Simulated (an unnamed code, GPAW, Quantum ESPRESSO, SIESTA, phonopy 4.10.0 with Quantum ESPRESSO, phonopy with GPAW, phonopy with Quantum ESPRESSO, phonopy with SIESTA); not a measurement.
**Na3SeBr (Pm-3m): zone-centre modes from displaced atoms**

Is this structure of Na3SeBr (Pm-3m) stable at the zone centre, and do the programs agree?

Program: Quantum ESPRESSO 7.5. Level of theory: DFT PBE, scalar-relativistic, plane waves, JTH PAW pseudopotentials (first level). Results are calculated unless marked as measured.

The structure was built from a prototype and need not be the compound's stable phase.

## Step 1: The starting structure

It takes space group Pm-3m (No. 221, cubic). Conventional cell: a = 5.700 Å, b = 5.700 Å, c = 5.700 Å, α = 90.00°, β = 90.00°, γ = 90.00°. Nearest to Br lie 12 Na at 4.03 Å. Se has 6 Na at 2.85 Å nearest. Nearest to Na lie 2 Se at 2.85 Å. Farther neighbours and most contacts between anions are not listed.

## Step 2: A probe with smearing

A cheap run with smearing and empty bands tells whether the crystal has a gap, which sets the smearing width and the k meshes later on.

This step: DFT PBE, scalar-relativistic, plane waves, PAW; PAW set soft_1 (unnamed code).

The input, input.yaml:

```yaml
crystal:
  lattice:
    - [5.7, 0.0, 0.0]
    - [0.0, 5.7, 0.0]
    - [0.0, 0.0, 5.7]
  atoms:
    - { symbol: Br, position: [0.0, 0.0, 0.0] }
    - { symbol: Se, position: [0.5, 0.5, 0.5] }
    - { symbol: Na, position: [0.5, 0.5, 0.0] }
    - { symbol: Na, position: [0.5, 0.0, 0.5] }
    - { symbol: Na, position: [0.0, 0.5, 0.5] }
kpoints:
  mp_grid: { grid: [4, 4, 4] }
hamiltonian:
  xc: pbe
  pseudopotentials: { kind: paw, paw: { folder: soft_1 } }
scf:
  occupations: { method: gaussian, width: 0.1 }
output:
  forces: true
  stress: true
  eigenvalues: true
```

Command:

```sh
dft run input.yaml --threads 4 --pin off --max-ram 9216MiB --backend cpu --events-out ev --progress --plain --runs-dir out
```

Numbers of over 12 decimals in the logs are rounded to 6 here.

The program printed:

```text
Engine: dft, aarch64-unknown-linux-gnu
Pseudopotentials: kind: paw
Pseudopotential: Br, paw, valence charge 7, recommended cutoff 420 eV (normal), soft_1/Br.paw
Pseudopotential: Se, paw, valence charge 16, recommended cutoff 420 eV (normal), soft_1/Se.paw
Pseudopotential: Na, paw, valence charge 9, recommended cutoff 420 eV (normal), soft_1/Na.paw
Functional definition: PBE
  parameter kappa = 0.804
  parameter beta = 0.066725
  exchange = pbe_x(kappa = kappa, mu = beta*pi^2/3)
  correlation = pbe_c(beta = beta)
Crystal: 5 atoms, lattice volume = 185.193 Å³
Basis set: ecut = 420 eV, 3695 PW (Γ), exchange–correlation on 80×80×80 points (8 copies of the dense FFT grid, shifted against one another)
Bands: 30, of which v1, the nominal top of the filled ones, is band 25 counted from 1 (24 counted from 0)
Symmetry: 48 space group operations
Space group: Pm-3m (ITA 221), of the structure as read, at distance tolerance 5.7e-5 Å
[...]
Σ components = -12717.042077   (vs F -12717.042077, Δ=0.00e0)
--- Forces (eV/Å), atoms counted from 1 ---
  atom   1  Br    -0.00000000    -0.00000000    -0.00000000
  atom   2  Se    -0.00000000     0.00000000    -0.00000000
  atom   3  Na     0.00000000    -0.00000000    -0.00000000
  atom   4  Na     0.00000000    -0.00000000     0.00000000
  atom   5  Na     0.00000000     0.00000000     0.00000000
  max |Σ_I F_I| component: 2.15e-28 eV/Å
--- Stress (GPa, compression-positive) ---
       -1.615963       0.000000       0.000000
        0.000000      -1.615963       0.000000
        0.000000       0.000000      -1.615963
  P = ⅓ Tr σ = -1.6160 GPa (-16.160 kbar)
--- Band table (eV; the first three rows and the last of 10) ---
  k-point 0: bands = [... 21 lower, -0.6845, 0.1517, 0.1517, 0.1517, 2.3495, 4.9684, 4.9684, 7.8221]
  k-point 1: bands = [... 21 lower, -0.6218, -0.2250, 0.0893, 0.0893, 3.0544, 5.2086, 5.2617, 7.2324]
  k-point 2: bands = [... 21 lower, -0.5442, -0.5328, 0.0115, 0.0115, 4.2043, 4.5764, 6.1022, 6.1614]
  k-point 9: bands = [... 21 lower, -0.7445, -0.4059, -0.4059, -0.4059, 5.5766, 5.5766, 5.5766, 6.3165]
[key lines of the parts left out:]
SCF converged after 10 iterations
Free energy (F): -12717.042077 eV
Fermi energy:    1.253088 eV
```

Elapsed: 0.98 s, on 4 threads of Arm Neoverse V2, shared host; peak memory 0.45 GiB; 3.4 s of CPU time.

Numbers from this step:

```yaml
pressure: -1.616 GPa
gap_on_the_k_mesh: 2.198 eV
volume_per_atom: 37.04 Å³
```

A gap of 2.2 eV opens on this mesh, so the crystal is taken as an insulator; the start stands at -1.6 GPa.

## Step 3: The level's own cell, Quantum ESPRESSO PBE

A level has its own equilibrium cell, which is sought here; levels that aren't relaxed below take the first one's cell. Plane waves with JTH PAW potentials: the basis doesn't move with the atoms and converges with the cutoff.

This step: DFT PBE, scalar-relativistic, plane waves, JTH PAW pseudopotentials (Quantum ESPRESSO 7.5).

The input, relax.py:

```python
import os
import numpy as np
from ase.io import read, write
from ase.calculators.espresso import Espresso, EspressoProfile
from ase.constraints import FixSymmetry
from ase.optimize import BFGS
from ase.filters import FrechetCellFilter

def calculator(label):
    return Espresso(profile=EspressoProfile(command='mpirun -n 4 pw.x -nk 4', pseudo_dir=os.path.abspath('pseudo')), directory=label,
                    pseudopotentials={'Br': 'Br.upf', 'Se': 'Se.upf', 'Na': 'Na.upf'}, kpts=(4, 4, 4),
                    input_data=dict(ecutwfc=68.0, ecutrho=340.0, occupations='smearing', smearing='gaussian', degauss=0.002, conv_thr=1e-10,
                                    mixing_beta=0.7, electron_maxstep=200, tprnfor=True, tstress=True, disk_io='none'))

atoms = read('POSCAR')
atoms.set_constraint(FixSymmetry(atoms, symprec=1e-3))
atoms.calc = calculator('relax')
opt = BFGS(FrechetCellFilter(atoms), trajectory='relax.traj')
if not opt.run(fmax=0.002, steps=80):
    raise RuntimeError('relaxation not converged')
print('cell', atoms.cell.cellpar().round(4), 'volume per atom', round(atoms.get_volume() / len(atoms), 4))
```

The input, POSCAR:

```
Br Se Na
 1.0000000000000000
     5.7000000000000002    0.0000000000000000    0.0000000000000000
     0.0000000000000000    5.7000000000000002    0.0000000000000000
     0.0000000000000000    0.0000000000000000    5.7000000000000002
 Br  Se  Na 
   1   1   3
Direct
  0.0000000000000000  0.0000000000000000  0.0000000000000000
  0.5000000000000000  0.5000000000000000  0.5000000000000000
  0.5000000000000000  0.5000000000000000  0.0000000000000000
  0.5000000000000000  0.0000000000000000  0.5000000000000000
  0.0000000000000000  0.5000000000000000  0.5000000000000000
```

Command:

```sh
python relax.py
```

The program printed:

```text
[clock times left out]
Step          Energy          fmax
BFGS:    0    -9821.358857        0.336604
BFGS:    1    -9821.363334        0.328852
BFGS:    2    -9821.470331        0.017955
BFGS:    3    -9821.469708        0.003874
BFGS:    4    -9821.469652        0.000302
cell [ 5.4806  5.4806  5.4806 90.     90.     90.    ] volume per atom 32.9235
```

Relaxation path:

| step | energy less that of the first step (eV) | volume (Å³) |
| --- | --- | --- |
| 1 | 0.0000 | 185.19 |
| 2 | -0.0045 | 184.66 |
| 3 | -0.1115 | 163.78 |
| 4 | -0.1109 | 164.80 |
| 5 | -0.1108 | 164.62 |

| conventional cell, symmetrised | before | after | change |
| --- | --- | --- | --- |
| a (Å) | 5.700 | 5.481 | -3.8 % |
| b (Å) | 5.700 | 5.481 | -3.8 % |
| c (Å) | 5.700 | 5.481 | -3.8 % |
| volume (Å³/atom) | 37.04 | 32.92 | -11.1 % |

Final coordinates:

```
CELL_PARAMETERS angstrom
5.48056 0.00000 0.00000
0.00000 5.48056 0.00000
0.00000 0.00000 5.48056
ATOMIC_POSITIONS crystal
Br 0.00000 0.00000 0.00000
Se 0.50000 0.50000 0.50000
Na 0.50000 0.50000 0.00000
Na 0.50000 0.00000 0.50000
Na 0.00000 0.50000 0.50000
```

Worked out from the results:

| Quantity | Value |
| --- | --- |
| volume per atom | 32.92 Å³ |

The cutoff is raised for this step, since the stress converges more slowly than the forces and a low one would shrink the cell.

## Step 4: Displaced cells, Quantum ESPRESSO PBE (own cell)

At the zone centre all cells move alike, so single atoms of the unit cell are moved, by 0.02 Å along the few directions that symmetry leaves unlike.

The input, forces.py:

```python
import os
import numpy as np
from ase.io import read, write
from ase.calculators.espresso import Espresso, EspressoProfile
from glob import glob

def calculator(label):
    return Espresso(profile=EspressoProfile(command='mpirun -n 4 pw.x -nk 4', pseudo_dir=os.path.abspath('pseudo')), directory=label,
                    pseudopotentials={'Br': 'Br.upf', 'Se': 'Se.upf', 'Na': 'Na.upf'}, kpts=(4, 4, 4),
                    input_data=dict(ecutwfc=50.0, ecutrho=250.0, occupations='smearing', smearing='gaussian', degauss=0.002, conv_thr=1e-10,
                                    mixing_beta=0.7, electron_maxstep=200, tprnfor=True, tstress=False, disk_io='none'))

forces = []
for name in sorted(glob('POSCAR-*')):
    atoms = read(name, format='vasp')
    atoms.calc = calculator(name.replace('POSCAR', 'disp'))
    forces.append(atoms.get_forces())
    print(name, 'energy', round(atoms.get_potential_energy(), 6), 'eV  largest force', round(float(abs(forces[-1]).max()), 5), 'eV/A', flush=True)
np.save('forces.npy', np.array(forces))
```

The input, POSCAR:

```
Br Se Na
 1.0000000000000000
     5.4805629000000007    0.0000000000000000    0.0000000000000000
     0.0000000000000000    5.4805629000000007    0.0000000000000000
     0.0000000000000000    0.0000000000000000    5.4805629000000007
 Br  Se  Na 
   1   1   3
Direct
  0.0000000000000000  0.0000000000000000  0.0000000000000000
  0.4999999999999999  0.4999999999999999  0.4999999999999999
  0.4999999999999999  0.4999999999999999  0.0000000000000000
  0.4999999999999999  0.0000000000000000  0.4999999999999999
  0.0000000000000000  0.4999999999999999  0.4999999999999999
```

The input, displace.py:

```python
import phonopy
from phonopy.interface.calculator import read_crystal_structure, write_supercells_with_displacements

cell, info = read_crystal_structure('POSCAR', interface_mode='vasp')
ph = phonopy.Phonopy(cell, supercell_matrix=[1, 1, 1], primitive_matrix='P')
ph.generate_displacements(distance=0.02)
write_supercells_with_displacements('vasp', ph.supercell, ph.supercells_with_displacements)
ph.save('phonopy_disp.yaml')
print(len(ph.supercells_with_displacements), 'displaced supercells of', len(ph.supercell), 'atoms')
```

Command:

```sh
python displace.py
python forces.py
```

The program printed:

```text
POSCAR-001 energy -9821.33806 eV  largest force 0.01055 eV/A
POSCAR-002 energy -9821.33698 eV  largest force 0.10325 eV/A
POSCAR-003 energy -9821.337412 eV  largest force 0.07877 eV/A
```

The largest force components lie between 0.011 and 0.10 eV/Å. The forces are taken at 50 Ry, well under the cutoff of the relaxation, so they carry a larger basis error.

## Step 5: Force constants by phonopy, Quantum ESPRESSO PBE (own cell)

Forces over shifts give the constants, symmetry fills in the rest, and the drift of the forces is removed so that the acoustic modes vanish at Γ.

The input, phonons.py:

```python
import numpy as np
import phonopy

ph = phonopy.load('phonopy_disp.yaml', produce_fc=False, is_nac=False)
f = np.load('forces.npy')
ph.forces = f - f.mean(axis=1, keepdims=True)
ph.produce_force_constants()
ph.symmetrize_force_constants()
ph.run_qpoints([[0, 0, 0]])
print('THz', np.round(ph.qpoints.frequencies[0], 3))
ph.set_irreps([0, 0, 0], degeneracy_tolerance=0.05)
ph.show_irreps()
```

Command:

```sh
python phonons.py
```

The program printed:

```text
THz [-1.623 -1.623 -1.623 -0.    -0.     0.     1.976  1.976  1.976  2.885
  2.885  2.885  8.444  8.444  8.444]

-------------------------------
  Irreducible representations
-------------------------------
q-point: [0. 0. 0.]
Point group: m-3m
Point group at q-point: m-3m

Original rotation matrices:

     1         2         3         4         5         6
 --------  --------  --------  --------  --------  --------
  1  0  0  -1  0  0   0 -1  0   0  1  0  -1  0  0   1  0  0
  0  1  0   0 -1  0   1  0  0  -1  0  0   0 -1  0   0  1  0
  0  0  1   0  0 -1   0  0  1   0  0 -1   0  0  1   0  0 -1

     7         8         9        10        11        12
 --------  --------  --------  --------  --------  --------
  0  1  0   0 -1  0   1  0  0  -1  0  0   0 -1  0   0  1  0
 -1  0  0   1  0  0   0 -1  0   0  1  0  -1  0  0   1  0  0
  0  0  1   0  0 -1   0  0 -1   0  0  1   0  0 -1   0  0  1

    13        14        15        16        17        18
 --------  --------  --------  --------  --------  --------
 -1  0  0   1  0  0   0  1  0   0 -1  0   0  0  1   0  0 -1
  0  1  0   0 -1  0   1  0  0  -1  0  0   1  0  0  -1  0  0
  0  0 -1   0  0  1   0  0 -1   0  0  1   0  1  0   0 -1  0

    19        20        21        22        23        24
 --------  --------  --------  --------  --------  --------
  0  0  1   0  0 -1   0  0  1   0  0 -1   0  0  1   0  0 -1
  0 -1  0   0  1  0  -1  0  0   1  0  0   0  1  0   0 -1  0
  1  0  0  -1  0  0   0 -1  0   0  1  0  -1  0  0   1  0  0

    25        26        27        28        29        30
 --------  --------  --------  --------  --------  --------
  0  0 -1   0  0  1   0  0 -1   0  0  1   0  0 -1   0  0  1
  1  0  0  -1  0  0   0 -1  0   0  1  0  -1  0  0   1  0  0
  0 -1  0   0  1  0  -1  0  0   1  0  0   0  1  0   0 -1  0

    31        32        33        34        35        36
 --------  --------  --------  --------  --------  --------
  0  0 -1   0  0  1   0  1  0   0 -1  0   1  0  0  -1  0  0
[...]
37        38        39        40        41        42
 --------  --------  --------  --------  --------  --------
[...]
43        44        45        46        47        48
 --------  --------  --------  --------  --------  --------
[...]
Transformation matrix:

 1.000  0.000  0.000
 0.000  1.000  0.000
 0.000  0.000  1.000

Rotation matrices after transformation matrix:

     E         i        C4        S4       C4^2       sgh
 --------  --------  --------  --------  --------  --------
[...]
C4        S4       C4^2       sgh       C2        sgd
 --------  --------  --------  --------  --------  --------
[...]
C4^2       sgh       C2        sgd       C3        S6
 --------  --------  --------  --------  --------  --------
[...]
C2        sgd       C3        S6        C4        S4
 --------  --------  --------  --------  --------  --------
[...]
C3        S6        C2        sgd       C3        S6
 --------  --------  --------  --------  --------  --------
[...]
C4        S4        C3        S6        C4        S4
 --------  --------  --------  --------  --------  --------
[...]
0  1  0   0 -1  0   0  0  1   0  0 -1   0  0  1   0  0 -1
  1  0  0  -1  0  0   1  0  0  -1  0  0   0 -1  0   0  1  0

    C3        S6        C2        sgd       C3        S6
 --------  --------  --------  --------  --------  --------
  0 -1  0   0  1  0  -1  0  0   1  0  0   0 -1  0   0  1  0
  0  0  1   0  0 -1   0  0  1   0  0 -1   0  0 -1   0  0  1
 -1  0  0   1  0  0   0  1  0   0 -1  0   1  0  0  -1  0  0

    C2        sgd       C3        S6        C4        S4
 --------  --------  --------  --------  --------  --------
 -1  0  0   1  0  0   0  1  0   0 -1  0   1  0  0  -1  0  0
  0  0 -1   0  0  1   0  0 -1   0  0  1   0  0 -1   0  0  1
  0 -1  0   0  1  0  -1  0  0   1  0  0   0  1  0   0 -1  0

Character table:

  1 (  -1.623): T1u
    ( 3,   0.0) ( 3, 180.0) ( 1,   0.0) ( 1, 180.0) ( 1, 180.0) ( 1,   0.0)
    ( 1,   0.0) ( 1, 180.0) ( 1, 180.0) ( 1,   0.0) ( 1, 180.0) ( 1,   0.0)
    ( 1, 180.0) ( 1,   0.0) ( 1, 180.0) ( 1,   0.0) ( 0,   0.0) ( 0,   0.0)
    ( 1, 180.0) ( 1,   0.0) ( 0,   0.0) ( 0,   0.0) ( 1,   0.0) ( 1, 180.0)
    ( 0,   0.0) ( 0,   0.0) ( 1, 180.0) ( 1,   0.0) ( 0,   0.0) ( 0,   0.0)
    ( 1,   0.0) ( 1, 180.0) ( 0,   0.0) ( 0,   0.0) ( 1,   0.0) ( 1, 180.0)
    ( 0,   0.0) ( 0,   0.0) ( 1, 180.0) ( 1,   0.0) ( 0,   0.0) ( 0,   0.0)
    ( 1, 180.0) ( 1,   0.0) ( 0,   0.0) ( 0,   0.0) ( 1,   0.0) ( 1, 180.0)

  4 (  -0.000): T1u
    ( 3,   0.0) ( 3, 180.0) ( 1,   0.0) ( 1, 180.0) ( 1, 180.0) ( 1,   0.0)
    ( 1,   0.0) ( 1, 180.0) ( 1, 180.0) ( 1,   0.0) ( 1, 180.0) ( 1,   0.0)
    ( 1, 180.0) ( 1,   0.0) ( 1, 180.0) ( 1,   0.0) ( 0,   0.0) ( 0,   0.0)
    ( 1, 180.0) ( 1,   0.0) ( 0,   0.0) ( 0,   0.0) ( 1,   0.0) ( 1, 180.0)
    ( 0,   0.0) ( 0,   0.0) ( 1, 180.0) ( 1,   0.0) ( 0,   0.0) ( 0,   0.0)
    ( 1,   0.0) ( 1, 180.0) ( 0,   0.0) ( 0,   0.0) ( 1,   0.0) ( 1, 180.0)
    ( 0,   0.0) ( 0,   0.0) ( 1, 180.0) ( 1,   0.0) ( 0,   0.0) ( 0,   0.0)
    ( 1, 180.0) ( 1,   0.0) ( 0,   0.0) ( 0,   0.0) ( 1,   0.0) ( 1, 180.0)

  7 (   1.976): T2u
[...]
10 (   2.885): T1u
[...]
13 (   8.444): T1u
    ( 3,   0.0) ( 3, 180.0) ( 1,   0.0) ( 1, 180.0) ( 1, 180.0) ( 1,   0.0)
    ( 1,   0.0) ( 1, 180.0) ( 1, 180.0) ( 1,   0.0) ( 1, 180.0) ( 1,   0.0)
    ( 1, 180.0) ( 1,   0.0) ( 1, 180.0) ( 1,   0.0) ( 0,   0.0) ( 0,   0.0)
    ( 1, 180.0) ( 1,   0.0) ( 0,   0.0) ( 0,   0.0) ( 1,   0.0) ( 1, 180.0)
    ( 0,   0.0) ( 0,   0.0) ( 1, 180.0) ( 1,   0.0) ( 0,   0.0) ( 0,   0.0)
    ( 1,   0.0) ( 1, 180.0) ( 0,   0.0) ( 0,   0.0) ( 1,   0.0) ( 1, 180.0)
    ( 0,   0.0) ( 0,   0.0) ( 1, 180.0) ( 1,   0.0) ( 0,   0.0) ( 0,   0.0)
    ( 1, 180.0) ( 1,   0.0) ( 0,   0.0) ( 0,   0.0) ( 1,   0.0) ( 1, 180.0)
```

Worked out from the results:

```
highest optical zone-centre mode (no LO-TO term) : 281.7 cm⁻¹
lowest optical zone-centre mode                  : -54.13 cm⁻¹
```

No LO-TO term; unit eigenvectors of the mass-weighted matrix. Modes at Γ, with each element's share of the kinetic energy (negative means imaginary):

| mode | frequency (cm⁻¹) | symmetry | Br % | Se % | Na % |
| --- | --- | --- | --- | --- | --- |
| 1 | -54.1 | T1u | 52 | 2 | 46 |
| 2 | -54.1 | T1u | 52 | 2 | 46 |
| 3 | -54.1 | T1u | 52 | 2 | 46 |
| 4 | 0.0 | T1u | 35 | 35 | 30 |
| 5 | 0.0 | T1u | 35 | 35 | 30 |
| 6 | 0.0 | T1u | 35 | 35 | 30 |
| 7 | 65.9 | T2u | 0 | 0 | 100 |
| 8 | 65.9 | T2u | 0 | 0 | 100 |
| 9 | 65.9 | T2u | 0 | 0 | 100 |
| 10 | 96.2 | T1u | 13 | 46 | 41 |
| 11 | 96.2 | T1u | 13 | 46 | 41 |
| 12 | 96.2 | T1u | 13 | 46 | 41 |
| 13 | 281.7 | T1u | 0 | 17 | 83 |
| 14 | 281.7 | T1u | 0 | 17 | 83 |
| 15 | 281.7 | T1u | 0 | 17 | 83 |

Displacements in mode 1 (-54.1 cm⁻¹), the largest set to 1:
```
Br1 -0.16 -0.05  0.83
Se2  0.03  0.01 -0.17
Na3  0.19  0.05 -0.28
Na4  0.19  0.02 -1.00
Na5  0.05  0.05 -1.00
```

Displacements in mode 13 (281.7 cm⁻¹), the largest set to 1:
```
Br1  0.00  0.00  0.00
Se2  0.00  0.02 -0.25
Na3  0.00  0.00  1.00
Na4  0.00 -0.06 -0.07
Na5  0.00  0.00 -0.07
```

The lowest optical mode at Γ is imaginary, 54i cm⁻¹.

## Step 6: Relaxing the cell, GPAW PBE

A level has its own equilibrium cell, which is sought here; levels that aren't relaxed below take the first one's cell. Plane waves don't move with the atoms and converge with the cutoff; the PAW setups add fixed atomic parts.

This step: DFT PBE, scalar-relativistic, plane waves, GPAW PAW setups (GPAW 26.7.0).

The input, relax.py:

```python
import os
import numpy as np
from ase.io import read, write
from gpaw import GPAW, PW, FermiDirac
from ase.constraints import FixSymmetry
from ase.optimize import BFGS
from ase.filters import FrechetCellFilter

def calculator(label):
    return GPAW(mode=PW(850), xc='PBE', kpts={'size': (4, 4, 4), 'gamma': True}, occupations=FermiDirac(0.01),
                convergence={'forces': 1e-4, 'density': 1e-7}, maxiter=200, txt=label + '.txt')

atoms = read('POSCAR')
atoms.set_constraint(FixSymmetry(atoms, symprec=1e-3))
atoms.calc = calculator('relax')
opt = BFGS(FrechetCellFilter(atoms), trajectory='relax.traj')
if not opt.run(fmax=0.002, steps=80):
    raise RuntimeError('relaxation not converged')
print('cell', atoms.cell.cellpar().round(4), 'volume per atom', round(atoms.get_volume() / len(atoms), 4))
```

POSCAR is that of step 4.

Command:

```sh
mpirun -n 4 gpaw python relax.py
```

The program printed:

```text
[clock times left out]
Step          Energy          fmax
BFGS:    0      -14.736226        0.038938
BFGS:    1      -14.736290        0.037841
BFGS:    2      -14.737332        0.000559
cell [ 5.459  5.459  5.459 90.    90.    90.   ] volume per atom 32.5358
cell [ 5.459  5.459  5.459 90.    90.    90.   ] volume per atom 32.5358
cell [ 5.459  5.459  5.459 90.    90.    90.   ] volume per atom 32.5358
cell [ 5.459  5.459  5.459 90.    90.    90.   ] volume per atom 32.5358
```

Relaxation path:

| step | energy less that of the first step (eV) | volume (Å³) |
| --- | --- | --- |
| 1 | 0.0000 | 164.62 |
| 2 | -0.0001 | 164.56 |
| 3 | -0.0011 | 162.68 |

| conventional cell, symmetrised | before | after | change |
| --- | --- | --- | --- |
| a (Å) | 5.481 | 5.459 | -0.4 % |
| b (Å) | 5.481 | 5.459 | -0.4 % |
| c (Å) | 5.481 | 5.459 | -0.4 % |
| volume (Å³/atom) | 32.92 | 32.54 | -1.2 % |

Final coordinates:

```cif
data_structure
_symmetry_space_group_name_H-M 'P 1'
_symmetry_Int_Tables_number 1
_cell_length_a 5.4590
_cell_length_b 5.4590
_cell_length_c 5.4590
_cell_angle_alpha 90.000
_cell_angle_beta 90.000
_cell_angle_gamma 90.000
_cell_volume 162.68
loop_
_atom_site_label
_atom_site_type_symbol
_atom_site_fract_x
_atom_site_fract_y
_atom_site_fract_z
_atom_site_occupancy
Br1 Br 0.00000 0.00000 0.00000 1
Se2 Se 0.50000 0.50000 0.50000 1
Na3 Na 0.50000 0.50000 0.00000 1
Na4 Na 0.50000 0.00000 0.50000 1
Na5 Na 0.00000 0.50000 0.50000 1
```

Numbers from this step:

* volume per atom: 32.54 Å³

Its volume is 1.2 % below that of the first level. The cutoff is raised for this step, since the stress converges more slowly than the forces and a low one would shrink the cell.

(Part 1 of 3 ends here.)

[Host names and launcher messages were left out of these logs when they were recorded.]

[Logs are printed without paths, hosts, clocks, repeated set-up lines and the standing remarks that a program may print on its own settings, such as how far it seeks lower states.]

[Hosts, paths, dates, database ids (printed as entryN), source tags and the programs' standing remarks are cut or masked in the printed files.]
